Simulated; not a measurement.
# Simulated STM of Ag(100)-(2x1)-Sn, bridge site

Wanted: filled- and empty-state images of Ag(100)-(2x1)-Sn, bridge site.

Method: plane-wave DFT, PBE-D3(BJ), built-in PAW, in the first sound run; inputs show where later runs differ.

## 1. Set-up

The cell holds 9 atoms: 8 Ag and 1 Sn. Its edges and angles: a = 5.784 Å, b = 2.892 Å, c = 25.644 Å, α = 90.0°, β = 90.0°, γ = 90.0°. Vacuum lies along c.

## 2. Relaxing the slab

The structure is relaxed first, because levels and dipoles at a surface follow the positions of the outer atoms.

Contents of input.yaml:

```yaml
crystal:
  lattice:
    - [5.7841334701, 0.0, 0.0]
    - [0.0, 2.8920667351, 0.0]
    - [0.0, 0.0, 25.6444245356]
  atoms:
    - { symbol: Ag, position: [0.25, 0.5, 0.3314560632] }
    - { symbol: Ag, position: [0.75, 0.5, 0.3314560632] }
    - { symbol: Ag, position: [0.0, 0.0, 0.4112004925] }
    - { symbol: Ag, position: [0.5, 0.0, 0.4112004925] }
    - { symbol: Ag, position: [0.25, 0.5, 0.4909449219] }
    - { symbol: Ag, position: [0.75, 0.5, 0.4909449219] }
    - { symbol: Ag, position: [0.0, 0.0, 0.5706893512] }
    - { symbol: Ag, position: [0.5, 0.0, 0.5706893512] }
    - { symbol: Sn, position: [0.25, 0.0, 0.6685439368] }
kpoints:
  mp_grid: { grid: [5, 10, 1] }
hamiltonian:
  xc: pbe
  dispersion: d3bj
scf:
  occupations: { method: fermi_dirac, width: 0.1 }
  convergence: { dr2_threshold: 1.0e-08 }
efield:
  axis: 3
  dipole_correction: true
  ramp_position: 0.97
  ramp_width: 0.06
relax:
  f_tol: 0.015
  max_steps: 90
  constraints: [{ sites: [0, 1, 2, 3] }]
output:
  write_potential: true
  write_density: true
  volumetric_format: npy
```

The run is started by

```bash
> dft run input.yaml --threads 4 --pin off --max-ram 6144MiB --backend cpu --events-out ev --progress --plain --runs-dir out
```

Numbers of over 12 decimals in the logs are rounded to 6 here.

What it wrote:

```text
Engine: dft, aarch64-unknown-linux-gnu
Pseudopotentials: kind: paw
Pseudopotential: Ag, paw, valence charge 19, recommended cutoff 420 eV (normal), Ag.paw
Pseudopotential: Sn, paw, valence charge 14, recommended cutoff 420 eV (normal), Sn.paw
Functional definition: PBE
  parameter kappa = 0.804
  parameter beta = 0.066725
  exchange = pbe_x(kappa = kappa, mu = beta*pi^2/3)
  correlation = pbe_c(beta = beta)
Crystal: 9 atoms, lattice volume = 428.982 Å³
Basis set: ecut = 420 eV, 8371 PW (Γ), exchange–correlation on 80×40×360 points (8 copies of the dense FFT grid, shifted against one another)
Bands: 100, of which v1, the nominal top of the filled ones, is band 83 counted from 1 (82 counted from 0)
Symmetry: 4 space group operations
Space group: Pmm2 (ITA 25), of the structure as read, at distance tolerance 7.5e-5 Å
k-points: 18 of 50
Non-local potential: Ag, projectors of the file, l = 0: 3, l = 1: 2, l = 2: 2, l = 3: 1
Non-local potential: Sn, projectors of the file, l = 0: 2, l = 1: 2, l = 2: 2, l = 3: 2
PAW form: soft (Blöchl's): semilocal exchange-correlation on the pseudo side does not see the compensation charge
PAW one-centre angular grid: Ag, 590 points (default); XC on 64 Gauss nodes
PAW one-centre angular grid: Sn, 590 points (default); XC on 64 Gauss nodes
Initial density: superposition of atomic densities (neutral atoms: chi_scale 0, normalization atom), corrected by the library's trained network
Initial wavefunctions: pseudopotential atomic-orbital guess
Functional: x = pbe(κ = 0.804, μ = 0.219515), c = pbe(β = 0.066725)
SCF iter   1: F=—  HF=-66750.674482 eV  |F-HF|=—  |Δ(HF+E_count)|=         —  Δρ=1.33e-3  dr2=1.41e-1  ethr=1.77e-3  p=0.013 e·Å  D=5.46e-3 V/Å  ΔV_dip=-0.14 eV  dr2_dipole=5.36e-2  V_vac-E_F(+/−)=4.08/4.22 eV  ⟨swp⟩=7.6  Hψ=7467  notcnv=0  defer=57
efield: sawtooth ramp at fractional position 0.9700 (set: `efield.ramp_position`, or a place that a band, a saddle search or an elastic batch's reference lends), width 0.0600; the density the first Hamiltonian is built on has a dipole p = 0.013 e·Å; the dipole correction subtracts the counter field D = 5.46e-3 V/Å, which shifts the + side's vacuum level by -0.14 eV against the − side's; the planar-averaged density in the ramp window peaks in size at 6.7e-6 e/Å³
preconditioner: auto → LDOS  [metal: Δε(μ)=0.085 eV  Ē_g=10.358 eV  σ=0.100 eV  W_gap=0.20  n_scr=80 (ndim 8)  ℏωp=18.1 eV  f_vac=0.566  D(μ)=2.48/eV (n_scr^D=8)  β→1.0]
SCF iter   2: F=—  HF=-66750.678980 eV  |F-HF|=—  |Δ(HF+E_count)|=   4.50e-3  Δρ=9.22e-4  dr2=9.14e-3  ethr=8.48e-5  p=0.010 e·Å  D=4.32e-3 V/Å  ΔV_dip=-0.11 eV  dr2_dipole=8.64e-4  V_vac-E_F(+/−)=4.15/4.26 eV  ⟨swp⟩=2.5  Hψ=3100  notcnv=0  defer=92
SCF iter   3: F=—  HF=-66750.678404 eV  |F-HF|=—  |Δ(HF+E_count)|=   5.76e-4  Δρ=7.19e-4  dr2=2.79e-3  ethr=5.51e-6  p=0.013 e·Å  D=5.37e-3 V/Å  ΔV_dip=-0.14 eV  dr2_dipole=2.11e-5  V_vac-E_F(+/−)=4.12/4.25 eV  ⟨swp⟩=2.1  Hψ=2872  notcnv=0  defer=92
SCF iter   4: F=—  HF=-66750.677754 eV  |F-HF|=—  |Δ(HF+E_count)|=   6.50e-4  Δρ=7.86e-5  dr2=8.55e-5  ethr=1.68e-6  p=0.013 e·Å  D=5.56e-3 V/Å  ΔV_dip=-0.14 eV  dr2_dipole=9.67e-6  V_vac-E_F(+/−)=4.12/4.26 eV  ⟨swp⟩=2.0  Hψ=2500  notcnv=0  defer=92
SCF iter   5: F=—  HF=-66750.677781 eV  |F-HF|=—  |Δ(HF+E_count)|=   2.74e-5  Δρ=4.11e-5  dr2=7.81e-6  ethr=5.15e-8  p=0.014 e·Å  D=5.82e-3 V/Å  ΔV_dip=-0.15 eV  dr2_dipole=3.44e-8  V_vac-E_F(+/−)=4.11/4.26 eV  ⟨swp⟩=2.0  Hψ=2570  notcnv=0  defer=92
SCF iter   6: F=—  HF=-66750.677518 eV  |F-HF|=—  |Δ(HF+E_count)|=   2.62e-4  Δρ=1.12e-5  dr2=6.82e-7  ethr=4.70e-9  p=0.014 e·Å  D=5.91e-3 V/Å  ΔV_dip=-0.15 eV  dr2_dipole=4.82e-8  V_vac-E_F(+/−)=4.11/4.26 eV  ⟨swp⟩=2.0  Hψ=2578  notcnv=0  defer=92
SCF iter   7: F=—  HF=-66750.677519 eV  |F-HF|=—  |Δ(HF+E_count)|=   3.81e-7  Δρ=4.14e-6  dr2=8.66e-8  ethr=4.11e-10  p=0.014 e·Å  D=5.94e-3 V/Å  ΔV_dip=-0.15 eV  dr2_dipole=2.31e-11  V_vac-E_F(+/−)=4.11/4.26 eV  ⟨swp⟩=2.1  Hψ=2634  notcnv=0  defer=92
SCF iter   8: F=—  HF=-66750.677519 eV  |F-HF|=—  |Δ(HF+E_count)|=   5.01e-8  Δρ=2.00e-6  dr2=1.75e-8  ethr=5.22e-11  p=0.014 e·Å  D=5.95e-3 V/Å  ΔV_dip=-0.15 eV  dr2_dipole=3.85e-10  V_vac-E_F(+/−)=4.11/4.26 eV  ⟨swp⟩=2.1  Hψ=3109  notcnv=0  defer=92
SCF iter   9: F=-66750.677519 eV  HF=-66750.677519 eV  |F-HF|=6.48e-9  |Δ(HF+E_count)|=   6.52e-9  Δρ=5.48e-7  dr2=1.44e-9  ethr=6.02e-12  p=0.014 e·Å  D=5.95e-3 V/Å  ΔV_dip=-0.15 eV  dr2_dipole=3.10e-11  V_vac-E_F(+/−)=4.11/4.26 eV  ⟨swp⟩=8.8  Hψ=10547  notcnv=0
SCF 1 converged in 9 iterations: F = -66750.677519 eV  dr2 = 1.44e-9
  greatest PAW one-centre occupation: 1.000 electrons in one spin orbital (limit 2), on the Ag atom at site 5 (counted from 0), in its partial waves of l = 0
relax step   1: F+E_penalty+E_count = -66750.67751892 eV  Δ(F+E_penalty+E_count) = +0.000e0 eV  max|allowed force component| = 4.176e-1 eV/Å  Δτ_max = 0.0000 Å  (9 SCF iters, accepted)
Initial density: handed on by an earlier stage of this run
Initial wavefunctions: those handed on with the density
iter 1 solved again at ethr=7.60e-6 eV; its pass at ethr=3.10e-3 eV (dr2=1.26e-2 eV) is discarded
SCF iter   1: F=—  HF=-66750.718938 eV  |F-HF|=—  |Δ(HF+E_count)|=         —  Δρ=1.69e-3  dr2=1.47e-2  ethr=7.60e-6  p=0.014 e·Å  D=5.95e-3 V/Å  ΔV_dip=-0.15 eV  dr2_dipole=1.36e-3  V_vac-E_F(+/−)=4.13/4.28 eV  ⟨swp⟩=2.0  Hψ=7044  notcnv=0  defer=108
efield: sawtooth ramp at fractional position 0.9700 (set: `efield.ramp_position`, or a place that a band, a saddle search or an elastic batch's reference lends), width 0.0600; the density the first Hamiltonian is built on has a dipole p = 0.014 e·Å; the dipole correction subtracts the counter field D = 5.95e-3 V/Å, which shifts the + side's vacuum level by -0.15 eV against the − side's; the planar-averaged density in the ramp window peaks in size at 6.6e-7 e/Å³
preconditioner: auto → LDOS  [metal: Δε(μ)=0.148 eV  Ē_g=10.416 eV  σ=0.100 eV  W_gap=0.33  n_scr=80 (ndim 8)  ℏωp=18.1 eV  f_vac=0.569  D(μ)=2.56/eV (n_scr^D=8)  β→1.0]
SCF iter   2: F=—  HF=-66750.720236 eV  |F-HF|=—  |Δ(HF+E_count)|=   1.30e-3  Δρ=1.41e-3  dr2=1.32e-2  ethr=7.60e-6  p=0.011 e·Å  D=4.57e-3 V/Å  ΔV_dip=-0.12 eV  dr2_dipole=4.49e-6  V_vac-E_F(+/−)=4.16/4.28 eV  ⟨swp⟩=2.3  Hψ=3262  notcnv=0  defer=108
SCF iter   3: F=—  HF=-66750.716992 eV  |F-HF|=—  |Δ(HF+E_count)|=   3.24e-3  Δρ=3.45e-4  dr2=6.41e-4  ethr=7.60e-6  p=0.010 e·Å  D=4.19e-3 V/Å  ΔV_dip=-0.11 eV  dr2_dipole=5.94e-7  V_vac-E_F(+/−)=4.17/4.28 eV  ⟨swp⟩=2.1  Hψ=2852  notcnv=0  defer=108
SCF iter   4: F=—  HF=-66750.716897 eV  |F-HF|=—  |Δ(HF+E_count)|=   9.48e-5  Δρ=9.50e-5  dr2=4.18e-5  ethr=3.86e-7  p=0.010 e·Å  D=4.20e-3 V/Å  ΔV_dip=-0.11 eV  dr2_dipole=1.96e-7  V_vac-E_F(+/−)=4.17/4.28 eV  ⟨swp⟩=2.0  Hψ=2960  notcnv=0  defer=108
SCF iter   5: F=—  HF=-66750.716927 eV  |F-HF|=—  |Δ(HF+E_count)|=   3.02e-5  Δρ=3.30e-5  dr2=5.11e-6  ethr=2.52e-8  p=0.010 e·Å  D=4.19e-3 V/Å  ΔV_dip=-0.11 eV  dr2_dipole=2.15e-7  V_vac-E_F(+/−)=4.17/4.28 eV  ⟨swp⟩=2.1  Hψ=2888  notcnv=0  defer=108
SCF iter   6: F=—  HF=-66750.716668 eV  |F-HF|=—  |Δ(HF+E_count)|=   2.59e-4  Δρ=9.33e-6  dr2=6.65e-7  ethr=3.08e-9  p=0.010 e·Å  D=4.19e-3 V/Å  ΔV_dip=-0.11 eV  dr2_dipole=6.28e-8  V_vac-E_F(+/−)=4.17/4.28 eV  ⟨swp⟩=2.1  Hψ=2687  notcnv=0  defer=108
SCF iter   7: F=—  HF=-66750.716668 eV  |F-HF|=—  |Δ(HF+E_count)|=   4.42e-7  Δρ=3.21e-6  dr2=5.59e-8  ethr=4.01e-10  p=0.010 e·Å  D=4.19e-3 V/Å  ΔV_dip=-0.11 eV  dr2_dipole=2.23e-9  V_vac-E_F(+/−)=4.17/4.28 eV  ⟨swp⟩=2.2  Hψ=2628  notcnv=0  defer=108
SCF iter   8: F=-66750.716668 eV  HF=-66750.716668 eV  |F-HF|=2.81e-9  |Δ(HF+E_count)|=   4.02e-8  Δρ=1.36e-6  dr2=9.59e-9  ethr=6.02e-12  p=0.010 e·Å  D=4.20e-3 V/Å  ΔV_dip=-0.11 eV  dr2_dipole=2.68e-12  V_vac-E_F(+/−)=4.17/4.28 eV  ⟨swp⟩=9.1  Hψ=11505  notcnv=0
SCF 2 converged in 8 iterations: F = -66750.716668 eV  dr2 = 9.59e-9
relax step   2: F+E_penalty+E_count = -66750.71666850 eV  Δ(F+E_penalty+E_count) = -3.915e-2 eV  max|allowed force component| = 6.694e-2 eV/Å  Δτ_max = 0.1401 Å  (8 SCF iters, accepted)
SCF iter   1: F=—  HF=-66750.718310 eV  |F-HF|=—  |Δ(HF+E_count)|=         —  Δρ=3.06e-4  dr2=3.67e-4  ethr=2.16e-6  p=0.010 e·Å  D=4.20e-3 V/Å  ΔV_dip=-0.11 eV  dr2_dipole=5.31e-5  V_vac-E_F(+/−)=4.17/4.28 eV  ⟨swp⟩=3.1  Hψ=4414  notcnv=0  defer=117
efield: sawtooth ramp at fractional position 0.9700 (set: `efield.ramp_position`, or a place that a band, a saddle search or an elastic batch's reference lends), width 0.0600; the density the first Hamiltonian is built on has a dipole p = 0.010 e·Å; the dipole correction subtracts the counter field D = 4.20e-3 V/Å, which shifts the + side's vacuum level by -0.11 eV against the − side's; the planar-averaged density in the ramp window peaks in size at 6.5e-7 e/Å³
preconditioner: auto → LDOS  [metal: Δε(μ)=0.155 eV  Ē_g=10.417 eV  σ=0.100 eV  W_gap=0.35  n_scr=80 (ndim 8)  ℏωp=18.1 eV  f_vac=0.570  D(μ)=2.57/eV (n_scr^D=8)  β→1.0]
SCF iter   2: F=—  HF=-66750.718253 eV  |F-HF|=—  |Δ(HF+E_count)|=   5.74e-5  Δρ=2.05e-4  dr2=3.02e-4  ethr=2.21e-7  p=0.011 e·Å  D=4.50e-3 V/Å  ΔV_dip=-0.12 eV  dr2_dipole=1.88e-5  V_vac-E_F(+/−)=4.17/4.28 eV  ⟨swp⟩=2.0  Hψ=3433  notcnv=0  defer=116
SCF iter   3: F=—  HF=-66750.718185 eV  |F-HF|=—  |Δ(HF+E_count)|=   6.78e-5  Δρ=4.21e-5  dr2=1.04e-5  ethr=1.82e-7  p=0.011 e·Å  D=4.48e-3 V/Å  ΔV_dip=-0.11 eV  dr2_dipole=3.56e-7  V_vac-E_F(+/−)=4.16/4.28 eV  ⟨swp⟩=2.1  Hψ=2567  notcnv=0  defer=116
SCF iter   4: F=—  HF=-66750.718028 eV  |F-HF|=—  |Δ(HF+E_count)|=   1.57e-4  Δρ=2.07e-5  dr2=2.76e-6  ethr=6.27e-9  p=0.011 e·Å  D=4.49e-3 V/Å  ΔV_dip=-0.12 eV  dr2_dipole=7.10e-9  V_vac-E_F(+/−)=4.16/4.28 eV  ⟨swp⟩=2.9  Hψ=3105  notcnv=0  defer=116
SCF iter   5: F=—  HF=-66750.718028 eV  |F-HF|=—  |Δ(HF+E_count)|=   6.27e-7  Δρ=3.17e-6  dr2=5.45e-8  ethr=1.66e-9  p=0.011 e·Å  D=4.49e-3 V/Å  ΔV_dip=-0.12 eV  dr2_dipole=4.29e-11  V_vac-E_F(+/−)=4.16/4.28 eV  ⟨swp⟩=2.1  Hψ=2503  notcnv=0  defer=116
SCF iter   6: F=—  HF=-66750.718028 eV  |F-HF|=—  |Δ(HF+E_count)|=   5.22e-8  Δρ=1.85e-6  dr2=1.41e-8  ethr=6.02e-12  p=0.011 e·Å  D=4.49e-3 V/Å  ΔV_dip=-0.12 eV  dr2_dipole=3.00e-12  V_vac-E_F(+/−)=4.16/4.28 eV  ⟨swp⟩=9.5  Hψ=11544  notcnv=0
SCF iter   7: F=-66750.718028 eV  HF=-66750.718028 eV  |F-HF|=1.34e-9  |Δ(HF+E_count)|=   1.71e-8  Δρ=4.32e-7  dr2=1.06e-9  ethr=6.02e-12  p=0.011 e·Å  D=4.49e-3 V/Å  ΔV_dip=-0.12 eV  dr2_dipole=7.30e-12  V_vac-E_F(+/−)=4.16/4.28 eV  ⟨swp⟩=8.2  Hψ=10505  notcnv=0
SCF 3 converged in 7 iterations: F = -66750.718028 eV  dr2 = 1.06e-9
relax step   3: F+E_penalty+E_count = -66750.71802784 eV  Δ(F+E_penalty+E_count) = -1.359e-3 eV  max|allowed force component| = 1.316e-2 eV/Å  Δτ_max = 0.0141 Å  (7 SCF iters, accepted)
NSCF: frozen V_eff on 18 k-points
the band table was solved once a step of the walk had ended and its energy, with any forces and stress, was formed, with the checks that follow a solve (9163 applications of the Hamiltonian). They found nothing against the state; the energy, forces and stress were not computed again (output.eigenvalues in the input reference)
WARN: The output density's exchange-correlation potential varies sharply where the density is thin. Do not read a vacuum level from v_tot or v_xc, or from such a field of the output density. On a cell that repeats whose density bears no net charge and no dipole along the vacuum's axis use v_es (v_loc + v_h of the components); under efield.dipole_correction with no amplitude use v_es + v_field, which holds any externa [...]
SCF converged after 7 iterations
Free energy (F): -66750.718028 eV
Harris-Foulkes:  -66750.718028 eV  (|F-HF|=1.34e-9)
Internal energy: -66750.629658 eV  (E = F + TS)
E sigma→0 (E₀):  -66750.673843 eV
Entropy (-TS):   -0.088370 eV (-9.819 meV/atom)
Fermi energy:    3.604900 eV
Dipole field:    D = 0.004485 V/Å  (p = 0.010632 e·Å, saw-weighted, corrected)
Work function:   Φ+ = 4.1644 eV   Φ− = 4.2794 eV
Levels:          The Fermi level and band energies are counted from a zero that moves with the ramp; work functions are not
--- Per-component energies (eV) ---
  E_band       = -4132.615652
  E_kinetic    = 4404.466510
  E_local      = -280168.667450  (includes V_loc(G=0)·N_el)
  E_nonlocal   = 608.355634
  E_hartree    = 138321.558248
  E_xc         = -1859.214517
  E_vxc        = -1971.774390  (∫ρ·V_xc dr)
  E_paw        = -35352.955259  (= ΣΔE_a)
  E_vpaw       = -3648.712073  (= ΣTr[D̂ρ^β])
  E_aug_tail   = 0.002593  (compensation charges beyond the density's cutoff)
  E_efield     = 0.000024  (sawtooth field / dipole correction)
  E_vefield    = 0.589620  (∫n·V_field dr)
  E_ewald      = 107299.676723
  E_disp       = -3.852164  (pairwise vdW)
  E_smearing   = -0.088370  (= −TS)
  E_closure    = 0.000000  (closes the sum)
  Σ components = -66750.718028   (vs F -66750.718028, Δ=0.00e0)
--- Forces (eV/Å), atoms counted from 1 ---
  atom   1  Ag     0.00000000     0.00000000     0.02893342
  atom   2  Ag     0.00000000     0.00000000     0.03603325
  atom   3  Ag    -0.00484086     0.00000000    -0.03588320
  atom   4  Ag     0.00484086     0.00000000    -0.03588320
  atom   5  Ag     0.00000000     0.00000000    -0.00825679
  atom   6  Ag     0.00000000     0.00000000     0.01235580
  atom   7  Ag    -0.01315686     0.00000000     0.00093537
  atom   8  Ag     0.01315686     0.00000000     0.00093537
  atom   9  Sn     0.00000000     0.00000000     0.00082357
  max |Σ_I F_I| component: 6.41e-6 eV/Å
--- Band table (eV; the first three rows and the last of 18) ---
  k-point 0: bands = [... 79 lower, 0.6562, 0.8156, 2.4047, 2.8017, 3.0796, 3.1346, 3.4748, 3.7371, ... 13 higher]
  k-point 1: bands = [... 79 lower, 0.6785, 1.1933, 2.7160, 2.9725, 3.3558, 3.3894, 3.8171, 4.1083, ... 13 higher]
  k-point 2: bands = [... 79 lower, 0.6693, 1.8165, 3.4087, 3.4183, 4.0031, 4.0124, 4.6841, 5.0585, ... 13 higher]
  k-point 17: bands = [... 79 lower, 3.8852, 3.9467, 4.5349, 4.6314, 4.8911, 4.9995, 5.2633, 5.5699, ... 13 higher]
--- Relaxed structure (3 steps of the walk, 3 accepted, 0 SCFs on fresh bases) ---
  F+E_penalty+E_count = -66750.71802784 eV   max|allowed force component| = 1.316e-2 eV/Å
  atoms:
    - { symbol: Ag, position: [0.25, 0.5, 0.3314560632] }
    - { symbol: Ag, position: [0.75, 0.5, 0.3314560632] }
    - { symbol: Ag, position: [0.0, 0.0, 0.411200] }
    - { symbol: Ag, position: [0.5, 0.0, 0.411200] }
    - { symbol: Ag, position: [0.25, 0.5, 0.491124] }
    - { symbol: Ag, position: [0.75, 0.5, 0.490698] }
    - { symbol: Ag, position: [-0.00672136, 0.0, 0.571371] }
    - { symbol: Ag, position: [0.506721, 0.0, 0.571371] }
    - { symbol: Sn, position: [0.25, 0.0, 0.663286] }
```

The job ended after 1.8 min (4 threads of Arm Neoverse N1, shared host; peak memory 1.4 GiB; 7 min of CPU time).

Step by step:

| step | energy less that of the first step (eV) | largest force component (eV/Å) |
| --- | --- | --- |
| 1 | 0.0000 | 0.4176 |
| 2 | -0.0391 | 0.0669 |
| 3 | -0.0405 | 0.0132 |

The run keeps the 4 symmetry operations that it works with, so distortions that break them were not tested.

The atoms that moved most (Å):

| atom | dx | dy | dz | length |
| --- | --- | --- | --- | --- |
| Sn9 | 0.000 | 0.000 | -0.135 | 0.135 |
| Ag7 | -0.039 | 0.000 | 0.017 | 0.043 |
| Ag8 | 0.039 | 0.000 | 0.017 | 0.043 |
| Ag6 | 0.000 | 0.000 | -0.006 | 0.006 |

This step gave:

```yaml
energy_at_zero_smearing: -66750.6738 eV
work_function_upper_face: 4.164 eV
work_function_lower_face: 4.279 eV
dipole_along_the_normal: 0.01063 e·Å
step_between_the_vacuum_levels: -0.1150 eV
```

The relaxation took 3 steps and lowered the energy by 0.041 eV; the largest force on the free atoms ends at 0.013 eV/Å.

The work function of the upper face is 4.16 eV.

[end of part 1 of 3]

[Logs are printed without paths, hosts, clocks, repeated set-up lines and the standing remarks that a program may print on its own settings, such as how far it seeks lower states.]

[Hosts, paths, dates, database ids (printed as entryN), source tags and the programs' standing remarks are cut or masked in the printed files.]
